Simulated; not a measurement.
# Relaxing random alloy of the zinc-blende GaAs-AlAs line, x = 0.625 (64 atoms)

Wanted: the relaxed structure of random alloy of the zinc-blende GaAs-AlAs line, x = 0.625 (64 atoms) and its electronic structure.

Method: Kohn-Sham DFT, PBE, PAW (set soft_2), plane waves.

### 1. Set-up

The cell holds 64 atoms: 12 Ga, 32 As and 20 Al. Cell: a = 11.475 Å, b = 11.475 Å, c = 11.475 Å, α = 90.0°, β = 90.0°, γ = 90.0°. It derives from GaAs (zinc-blende GaAs-AlAs) and AlAs, repeated 2×2×2. Zinc-blende GaAs-AlAs: 64 atoms, 20 of 32 Ga sites given to Al at random, cell and internal coordinates interpolated linearly between the end members (Vegard's rule); not relaxed, displaced by a Gaussian of 0.02 Å. Lattice constants are starting values near those of PBE.

What the set-up can't give: The host structure and its lattice constant were typed by rule, without a check against the phase diagram. Only the Γ point is sampled in the main run, in a cell whose shortest periodic width is 11 Å.

### 2. Single point at the start

A single point comes first, to see the forces before anything moves.

input.yaml

```yaml
crystal:
  lattice:
    - [11.475, 0.0, 0.0]
    - [0.0, 11.475, 0.0]
    - [0.0, 0.0, 11.475]
  atoms:
    - { symbol: Ga, position: [0.00283, 0.99893, 0.99908] }
    - { symbol: As, position: [0.12313, 0.12651, 0.12099] }
    - { symbol: Al, position: [0.00304, 0.24867, 0.25056] }
    - { symbol: As, position: [0.12457, 0.37755, 0.37141] }
    - { symbol: Al, position: [0.24944, 0.99933, 0.25198] }
    - { symbol: As, position: [0.37308, 0.1247, 0.37347] }
    - { symbol: Al, position: [0.25007, 0.25102, 0.99808] }
    - { symbol: As, position: [0.377, 0.37657, 0.12588] }
    - { symbol: Al, position: [0.00157, 0.99881, 0.49979] }
    - { symbol: As, position: [0.12337, 0.12453, 0.62592] }
    - { symbol: Ga, position: [0.99879, 0.24931, 0.7488] }
    - { symbol: As, position: [0.12353, 0.37383, 0.87498] }
    - { symbol: Al, position: [0.24805, 0.00041, 0.75289] }
    - { symbol: As, position: [0.37629, 0.12467, 0.87345] }
    - { symbol: Al, position: [0.2487, 0.25295, 0.50009] }
    - { symbol: As, position: [0.37389, 0.37533, 0.62866] }
    - { symbol: Ga, position: [0.00021, 0.50108, 0.00052] }
    - { symbol: As, position: [0.12439, 0.62301, 0.12439] }
    - { symbol: Ga, position: [0.99964, 0.75102, 0.25146] }
    - { symbol: As, position: [0.12662, 0.8755, 0.37654] }
    - { symbol: Al, position: [0.24869, 0.50218, 0.25089] }
    - { symbol: As, position: [0.37448, 0.62585, 0.37487] }
    - { symbol: Al, position: [0.25197, 0.75265, 0.00381] }
    - { symbol: As, position: [0.37257, 0.87248, 0.12412] }
    - { symbol: Al, position: [0.00028, 0.50153, 0.50055] }
    - { symbol: As, position: [0.12148, 0.62447, 0.62644] }
    - { symbol: Al, position: [0.0004, 0.75133, 0.74961] }
    - { symbol: As, position: [0.12465, 0.87533, 0.87571] }
    - { symbol: Al, position: [0.25035, 0.50021, 0.74883] }
    - { symbol: As, position: [0.37566, 0.62521, 0.87697] }
    - { symbol: Ga, position: [0.25209, 0.75032, 0.49935] }
    - { symbol: As, position: [0.37389, 0.87574, 0.62513] }
    - { symbol: Ga, position: [0.4994, 8.0e-05, 0.99892] }
    - { symbol: As, position: [0.62622, 0.12422, 0.12713] }
    - { symbol: Al, position: [0.5007, 0.25103, 0.24809] }
    - { symbol: As, position: [0.6253, 0.37629, 0.37334] }
    - { symbol: Al, position: [0.74954, 6.0e-05, 0.24761] }
    - { symbol: As, position: [0.87555, 0.12647, 0.3735] }
    - { symbol: Al, position: [0.75061, 0.24771, 0.99993] }
    - { symbol: As, position: [0.87218, 0.37695, 0.12571] }
    - { symbol: Al, position: [0.49996, 0.99865, 0.50222] }
    - { symbol: As, position: [0.62843, 0.12176, 0.62715] }
    - { symbol: Al, position: [0.50284, 0.25059, 0.74791] }
    - { symbol: As, position: [0.6265, 0.37468, 0.87395] }
    - { symbol: Ga, position: [0.74786, 0.00096, 0.75138] }
    - { symbol: As, position: [0.87391, 0.12591, 0.87301] }
    - { symbol: Al, position: [0.7514, 0.25008, 0.49967] }
    - { symbol: As, position: [0.87482, 0.37651, 0.62631] }
    - { symbol: Al, position: [0.50092, 0.50024, 0.00014] }
    - { symbol: As, position: [0.62608, 0.62541, 0.12619] }
    - { symbol: Ga, position: [0.49946, 0.74576, 0.25181] }
    - { symbol: As, position: [0.62881, 0.87577, 0.37483] }
    - { symbol: Ga, position: [0.74976, 0.49979, 0.25003] }
    - { symbol: As, position: [0.87304, 0.6241, 0.37326] }
    - { symbol: Ga, position: [0.75043, 0.74948, 0.00086] }
    - { symbol: As, position: [0.8747, 0.87672, 0.12537] }
    - { symbol: Al, position: [0.50382, 0.49669, 0.49887] }
    - { symbol: As, position: [0.62657, 0.62941, 0.62457] }
    - { symbol: Ga, position: [0.50008, 0.74961, 0.75232] }
    - { symbol: As, position: [0.6245, 0.87619, 0.87444] }
    - { symbol: Ga, position: [0.74778, 0.50055, 0.75088] }
    - { symbol: As, position: [0.87725, 0.62481, 0.87392] }
    - { symbol: Al, position: [0.75098, 0.75042, 0.50049] }
    - { symbol: As, position: [0.87487, 0.87702, 0.62564] }
kpoints:
  mp_grid: { grid: [1, 1, 1] }
hamiltonian:
  xc: pbe
scf:
  occupations: { method: fermi_dirac, width: 0.025 }
output:
  forces: true
```

Command:

```
> dft run input.yaml --threads 4 --pin off --max-ram 8192MiB --backend cpu --events-out ev --progress --plain --runs-dir out
```

Numbers of over 12 decimals in the logs are rounded to 6 here.

Log:

```text
Engine: dft, x86_64-unknown-linux-gnu
Pseudopotentials: kind: paw
Pseudopotential: Ga, paw, valence charge 13, recommended cutoff 420 eV (normal), Ga.paw
Pseudopotential: As, paw, valence charge 15, recommended cutoff 420 eV (normal), As.paw
Pseudopotential: Al, paw, valence charge 3, recommended cutoff 420 eV (normal), Al.paw
[... 5 lines on functional and potentials left out ...]
Crystal: 64 atoms, lattice volume = 1510.978 Å³
Basis set: ecut = 420 eV, 29423 PW (Γ), exchange–correlation on 160×160×160 points (8 copies of the dense FFT grid, shifted against one another)
Bands: 412, of which v1, the nominal top of the filled ones, is band 348 counted from 1 (347 counted from 0)
Symmetry: 1 space group operations
Space group: P1 (ITA 1), of the structure as read, at distance tolerance 1.1e-4 Å
k-points: 1
[... 7 lines on functional and potentials left out ...]
Initial density: superposition of atomic densities (neutral atoms: chi_scale 0, normalization atom), corrected by the library's trained network
Initial wavefunctions: pseudopotential atomic-orbital guess
Functional: x = pbe(κ = 0.804, μ = 0.219515), c = pbe(β = 0.066725)
SCF iter   1: F=—  HF=-211565.447362 eV  |F-HF|=—  |Δ(HF+E_count)|=         —  Δρ=1.19e-3  dr2=1.68e-2  ethr=1.77e-3  ⟨swp⟩=6.0  Hψ=1516  notcnv=0  defer=12
preconditioner: auto → Resta (q_TF=auto, 2.398 Å⁻¹)  ε∞=3.6  [insulator: Δε(μ)=0.991 eV  Ē_g=11.424 eV  σ=0.025 eV  W_gap=1.00  n_scr=364 (ndim 8)  ℏωp=18.5 eV  f_vac=0.035  D(μ)=0.00/eV (n_scr^D=0)  ε∞_Penn≈3.6]
SCF iter   2: F=—  HF=-211565.430171 eV  |F-HF|=—  |Δ(HF+E_count)|=   1.72e-2  Δρ=5.70e-4  dr2=4.01e-3  ethr=2.41e-6  ⟨swp⟩=2.0  Hψ=823  notcnv=0  defer=47
SCF iter   3: F=—  HF=-211565.430935 eV  |F-HF|=—  |Δ(HF+E_count)|=   7.64e-4  Δρ=3.08e-4  dr2=9.59e-4  ethr=5.77e-7  ⟨swp⟩=2.0  Hψ=704  notcnv=0  defer=38
automatic band count: iteration 3 solves 403 bands in place of 412: the levels show a gap, and the empty bands left out lie too high to hold charge; the band table lists the bands solved (type scf.n_extra_bands for more)
SCF iter   4: F=—  HF=-211565.430796 eV  |F-HF|=—  |Δ(HF+E_count)|=   1.39e-4  Δρ=7.65e-5  dr2=7.97e-5  ethr=1.38e-7  ⟨swp⟩=2.0  Hψ=544  notcnv=0  defer=38
SCF iter   5: F=—  HF=-211565.431992 eV  |F-HF|=—  |Δ(HF+E_count)|=   1.20e-3  Δρ=2.87e-5  dr2=1.27e-5  ethr=1.15e-8  ⟨swp⟩=2.0  Hψ=704  notcnv=0  defer=38
SCF iter   6: F=—  HF=-211565.431996 eV  |F-HF|=—  |Δ(HF+E_count)|=   3.28e-6  Δρ=1.33e-5  dr2=2.24e-6  ethr=1.83e-9  ⟨swp⟩=2.0  Hψ=544  notcnv=0  defer=38
SCF iter   7: F=—  HF=-211565.431998 eV  |F-HF|=—  |Δ(HF+E_count)|=   2.23e-6  Δρ=2.80e-6  dr2=2.00e-7  ethr=3.22e-10  ⟨swp⟩=2.0  Hψ=687  notcnv=0  defer=38
SCF iter   8: F=-211565.431998 eV  HF=-211565.431998 eV  |F-HF|=2.30e-8  |Δ(HF+E_count)|=   2.74e-7  Δρ=9.65e-7  dr2=3.21e-8  ethr=1.44e-11  ⟨swp⟩=4.0  Hψ=1451  notcnv=0
SCF 1 converged in 8 iterations: F = -211565.431998 eV  dr2 = 3.21e-8
  greatest PAW one-centre occupation: 0.999 electrons in one spin orbital (limit 2), on the As atom at site 59 (counted from 0), in its partial waves of l = 2
SCF converged after 8 iterations
Free energy (F): -211565.431998 eV
Harris-Foulkes:  -211565.431998 eV  (|F-HF|=2.30e-8)
Internal energy: -211565.431998 eV  (E = F + TS)
E sigma→0 (E₀):  -211565.431998 eV
Fermi energy:    7.135917 eV
--- Per-component energies (eV) ---
  E_band       = -9432.806022
  E_kinetic    = 5147.007407
  E_local      = -97454.906321  (includes V_loc(G=0)·N_el)
  E_nonlocal   = -16143.215057
  E_hartree    = 50222.560498
  E_xc         = -4145.062126
  E_vxc        = -3795.027144  (∫ρ·V_xc dr)
  E_paw        = -91968.322774  (= ΣΔE_a)
  E_vpaw       = 2368.254507  (= ΣTr[D̂ρ^β])
  E_aug_tail   = -0.001235  (compensation charges beyond the density's cutoff)
  E_ewald      = -57223.492388
  E_smearing   = -0.000000  (= −TS)
  E_closure    = 0.000000  (closes the sum)
  Σ components = -211565.431998   (vs F -211565.431998, Δ=0.00e0)
--- Forces (eV/Å), atoms counted from 1 ---
  atom   1  Ga    -0.47414723     0.15414964    -0.07442436
  atom   2  As     0.43471170    -0.12922378     0.39561693
  atom   3  Al    -0.40625581     0.24214468    -0.27647219
  atom   4  As     0.05203315    -0.10881625     0.45086839
  atom   5  Al    -0.08828230     0.12240763    -0.46063617
  atom   6  As     0.26908654     0.18285065     0.29055775
  atom   7  Al     0.17600043    -0.00467806     0.09749490
  atom   8  As    -0.28654538    -0.01931363    -0.10936276
  atom   9  Al    -0.26972534     0.21113827     0.02512809
  atom  10  As     0.26607721     0.07177912    -0.18146094
  atom  11  Ga    -0.02260781     0.09480313     0.05750401
  atom  12  As     0.17191251     0.16755508    -0.11131292
  atom  13  Al     0.11101474     0.01043413    -0.23151895
  atom  14  As    -0.04913771     0.23165500     0.00758428
[...]
atom  63  Al     0.17654508     0.13675144    -0.10674450
  atom  64  As     0.04219219    -0.14558553    -0.03864631
  max |Σ_I F_I| component: 1.07e-6 eV/Å
```

Run time: 57 s. Hardware: 4 threads of Intel Xeon at 2.50GHz (Skylake/Cascade Lake), shared host; peak memory 2 GiB; 88 s of CPU time.

The run gave:

```
free energy            : -211565.4320 eV
free energy per atom   : -3305.7099 eV/atom
SCF cycles             : 8
r.m.s. force component : 0.2226 eV/Å
longest force          : 0.7974 eV/Å
Fermi energy           : 7.136 eV
```

The r.m.s. force component of 0.22 eV/Å sets the starting point.

Length of the force by element:

```csv
element,coordination,atoms,mean length of the force (eV/Å),spread,least,most
Al,all,20,0.328,0.17,0.081,0.772
As,all,32,0.385,0.160,0.156,0.797
Ga,all,12,0.289,0.137,0.113,0.553
```

### 3. Cell and atoms relaxed

The cell is relaxed with the atoms, since the starting lattice needn't suit this functional.

Changes to input.yaml since step 2:

```diff
@@ -15 +15,5 @@
   forces: true
+relax:
+  f_tol: 0.04
+  max_steps: 150
+  cell: {}
```

Log:

```text
[...]
Crystal: 64 atoms, lattice volume = 1510.978 Å³
Basis set: ecut = 420 eV, 29423 PW (Γ), exchange–correlation on 160×160×160 points (8 copies of the dense FFT grid, shifted against one another)
Bands: 418, of which v1, the nominal top of the filled ones, is band 348 counted from 1 (347 counted from 0)
Symmetry: 1 space group operations
[...]
k-points: 1
[...]
SCF iter   1: F=—  HF=-211565.447192 eV  |F-HF|=—  |Δ(HF+E_count)|=         —  Δρ=1.19e-3  dr2=1.67e-2  ethr=1.77e-3  ⟨swp⟩=6.0  Hψ=1559  notcnv=0  defer=18
[...]
SCF iter   8: F=-211565.431998 eV  HF=-211565.431998 eV  |F-HF|=2.21e-8  |Δ(HF+E_count)|=   2.66e-7  Δρ=9.47e-7  dr2=3.09e-8  ethr=1.44e-11  ⟨swp⟩=4.0  Hψ=1466  notcnv=0
SCF 1 converged in 8 iterations: F = -211565.431998 eV  dr2 = 3.09e-8
[...]
relax step   1: F+E_penalty+E_count = -211565.43199798 eV  Δ(F+E_penalty+E_count) = +0.000e0 eV  max|allowed force component| = 5.074e-1 eV/Å  Δτ_max = 0.0000 Å  P = +0.134 GPa  Ω = 1510.978 Å³  (8 SCF iters, dr2 threshold 1.00e-7 eV, accepted)
[...]
relax step   2: F+E_penalty+E_count = -211565.74745937 eV  Δ(F+E_penalty+E_count) = -3.155e-1 eV  max|allowed force component| = 1.298e-1 eV/Å  Δτ_max = 0.0848 Å  P = +0.097 GPa  Ω = 1510.668 Å³  energy of the carried Pulay correction = +6.266e-5 eV  (6 SCF iters, dr2 threshold 6.40e-6 eV, accepted)
[...]
relax step   3: F+E_penalty+E_count = -211565.77084246 eV  Δ(F+E_penalty+E_count) = -2.338e-2 eV  max|allowed force component| = 9.134e-3 eV/Å  Δτ_max = 0.0297 Å  P = +0.010 GPa  Ω = 1512.583 Å³  energy of the carried Pulay correction = -3.242e-4 eV  (6 SCF iters, dr2 threshold 1.05e-6 eV, accepted)
[...]
relax step   4: F+E_penalty+E_count = -211565.77084265 eV  Δ(F+E_penalty+E_count) = -1.977e-7 eV  max|allowed force component| = 9.098e-3 eV/Å  Δτ_max = 0.0000 Å  P = +0.010 GPa  Ω = 1512.583 Å³  stress off target by 2.00e-2 GPa  SCF on the basis re-selected at this cell (its energy is not comparable with the rows above)  (5 SCF iters)
basis re-selected at this cell: Δ(F+E_penalty+E_count) = -1.977e-7 eV, ΔP = +0.000 GPa vs the last step (what re-selecting the basis moved, of the pressure what is left beyond the Pulay correction that the steps carried, after the strain that the cell walked since its last selection, [...]
SCF converged after 5 iterations
Free energy (F): -211565.770843 eV
[...]
Internal energy: -211565.770843 eV  (E = F + TS)
E sigma→0 (E₀):  -211565.770843 eV
Fermi energy:    7.112851 eV
[...]
--- Forces (eV/Å), atoms counted from 1 ---
  atom   1  Ga    -0.00063182    -0.00148926     0.00133951
  atom   2  As    -0.00109622     0.00053518     0.00190977
  atom   3  Al     0.00376376    -0.00003221    -0.00026117
  atom   4  As    -0.00311919     0.00099672     0.00005828
  atom   5  Al     0.00235579     0.00909811     0.00260281
  atom   6  As    -0.00053548    -0.00257705     0.00046858
  atom   7  Al     0.00347000    -0.00031392     0.00392765
  atom   8  As    -0.00043698     0.00071314    -0.00035831
  atom   9  Al    -0.00112847     0.00202082    -0.00314681
  atom  10  As     0.00097040    -0.00073331     0.00045072
  atom  11  Ga     0.00089952     0.00144316    -0.00058118
  atom  12  As     0.00046745     0.00104991    -0.00093618
  atom  13  Al     0.00091211    -0.00146649     0.00382353
  atom  14  As     0.00003390    -0.00016064    -0.00141659
[...]
atom  63  Al    -0.00149688     0.00550089    -0.00324734
  atom  64  As     0.00252831    -0.00195811     0.00092099
  max |Σ_I F_I| component: 1.10e-6 eV/Å
--- Stress (GPa, compression-positive) ---
        0.005249       0.003808      -0.004550
        0.003808       0.010871       0.006552
       -0.004550       0.006552       0.015047
  P = ⅓ Tr σ = 0.0104 GPa (0.104 kbar)
--- Relaxed structure (3 steps of the walk, 3 accepted, 1 SCFs on fresh bases) ---
  F+E_penalty+E_count = -211565.77084265 eV   max|allowed force component| = 9.098e-3 eV/Å   (the final SCF, on the basis selected at the relaxed cell)
  cell:  # Å, volume = 1512.5827 Å³
    - [11.480230, -0.00028441, 0.000382454]
    - [-0.00028441, 11.478698, -0.000661108]
    - [0.000382454, -0.000661108, 11.478256]
  atoms:
    - { symbol: Ga, position: [0.000410637, 1.000286, 1.000006] }
    - { symbol: As, position: [0.125585, 0.125712, 0.125533] }
    - { symbol: Al, position: [0.000270432, 0.250140, 0.250454] }
    - { symbol: As, position: [0.125353, 0.375059, 0.375181] }
[...]
- { symbol: As, position: [0.875444, 0.874902, 0.624699] }
```

Run time: 3.8 min. Hardware: 4 threads; peak memory 2.1 GiB; 5.9 min of CPU time.

Step by step:

```csv
step,energy less that of the first step (eV),largest force component (eV/Å),pressure (GPa),volume (Å³)
1,0.0000,0.5074,0.13,1510.98
2,-0.3155,0.1298,0.10,1510.67
3,-0.3388,0.0091,0.01,1512.58
4*,-0.3388,0.0091,0.01,1512.58
```

Relaxation steps marked * repeat the geometry before them on a plane-wave basis chosen anew for their cell, so energy and pressure can jump there.

```csv
cell as run,before,after,change
a (Å),11.475,11.480,+0.0 %
b (Å),11.475,11.479,+0.0 %
c (Å),11.475,11.478,+0.0 %
volume (Å³/atom),23.61,23.63,+0.1 %
```

The atoms that moved most (Å, as changes of fractional coordinates times the final cell):

```csv
atom,dx,dy,dz,length
As42,-0.044,0.046,-0.029,0.070
Al57,-0.043,0.039,0.016,0.060
As2,0.028,-0.009,0.052,0.060
Al23,-0.022,-0.027,-0.045,0.057
Ga51,0.006,0.050,-0.018,0.054
As4,0.009,-0.029,0.043,0.053
As58,-0.015,-0.048,-0.004,0.051
As40,0.035,-0.029,-0.005,0.046
```

The relaxation changed the energy by -5.29 meV/atom, and atoms moved by 0.033 Å r.m.s., 0.07 Å at most.

### 4. Distances and neighbours after relaxation

Bonds before and after, by the cutoffs listed below:

```csv
pair,bonds before,bonds after,mean before (Å),mean after (Å),spread before (Å),spread after (Å)
As-Al,80,80,2.486,2.482,0.027,0.001
As-Ga,48,48,2.482,2.490,0.026,0.002
```

Density 4.14 g/cm³, 23.63 Å³ an atom.

Pair distribution functions g(r), in bins of 0.2 Å:

```csv
r (Å),total,As-As,As-Al,As-Ga,Al-Al,Al-Ga,Ga-Ga
2.40,6.15,0.00,12.30,12.30,0.00,0.00,0.00
2.60,0.00,0.00,0.00,0.00,0.00,0.00,0.00
2.80,0.00,0.00,0.00,0.00,0.00,0.00,0.00
3.00,0.00,0.00,0.00,0.00,0.00,0.00,0.00
3.20,0.00,0.00,0.00,0.00,0.00,0.00,0.00
3.40,0.00,0.00,0.00,0.00,0.00,0.00,0.00
3.60,0.00,0.00,0.00,0.00,0.00,0.00,0.00
3.80,0.00,0.00,0.00,0.00,0.00,0.00,0.00
4.00,6.80,13.65,0.00,0.00,13.75,13.30,14.10
4.20,0.00,0.00,0.00,0.00,0.00,0.00,0.00
4.40,0.00,0.00,0.00,0.00,0.00,0.00,0.00
4.60,0.00,0.00,0.00,0.00,0.00,0.00,0.00
4.80,4.96,0.00,9.90,9.90,0.00,0.00,0.00
5.00,0.00,0.00,0.00,0.00,0.00,0.00,0.00
5.20,0.00,0.00,0.00,0.00,0.00,0.00,0.00
5.40,0.00,0.00,0.00,0.00,0.00,0.00,0.00
5.60,0.00,0.00,0.00,0.00,0.00,0.00,0.00
5.80,1.72,3.44,0.00,0.00,3.31,3.67,3.06
6.00,0.00,0.00,0.00,0.00,0.00,0.00,0.00
6.20,2.88,0.00,5.75,5.75,0.00,0.00,0.00
6.40,0.00,0.00,0.00,0.00,0.00,0.00,0.00
6.60,0.00,0.00,0.00,0.00,0.00,0.00,0.00
6.80,0.00,0.00,0.00,0.00,0.00,0.00,0.00
7.00,4.58,9.15,0.00,0.00,8.90,9.55,8.45
7.20,0.00,0.00,0.00,0.00,0.00,0.00,0.00
7.40,2.70,0.00,5.40,5.40,0.00,0.00,0.00
7.60,0.00,0.00,0.00,0.00,0.00,0.00,0.00
7.80,0.00,0.00,0.00,0.00,0.00,0.00,0.00
```

Bonds by pair of elements; cutoffs follow the first minimum of g(r), held within bounds set by covalent radii, and pairs that aren't listed don't count as bonded:

```csv
pair A-B,cutoff (Å),bonds,mean length (Å),spread (Å),shortest (Å),B about A,A about B
As-Al,2.88,80,2.48,0.001,2.48,2.5,4
As-Ga,2.88,48,2.49,0.002,2.49,1.5,4
```

How many atoms have how many bonded neighbours:

```csv
element,mean,4
Al,4,20
As,4,32
Ga,4,12
```

Bond angles (no mean is given where the spread exceeds 20°):

```csv
angle,count,mean (°),spread (°)
As-Al-As,120,110,0.2
Al-As-Ga,88,109,0.1
Al-As-Al,76,110,0.2
As-Ga-As,72,110,0.2
Ga-As-Ga,28,109,0.1
```

Rings of the network by King's shortest-path rule, up to 12 atoms, one path for each pair of neighbours; H, halogens, alkali and alkaline-earth atoms are left out, and the last column divides by all other atoms, bonded or not:

```csv
ring size (atoms),rings,per network atom
6,128,2
```

By these cutoffs all Al atoms have 4, all As atoms have 4 and all Ga atoms have 4 bonded neighbours. The As-Al-As angle averages 110° with a spread of 0.2°. All rings counted have 6 atoms.

(Continued in part 2 of 3.)

[Logs are printed without paths, hosts, clocks, repeated set-up lines and the standing remarks that a program may print on its own settings, such as how far it seeks lower states.]

[Hosts, paths, dates, database ids (printed as entryN), source tags and the programs' standing remarks are cut or masked in the printed files.]
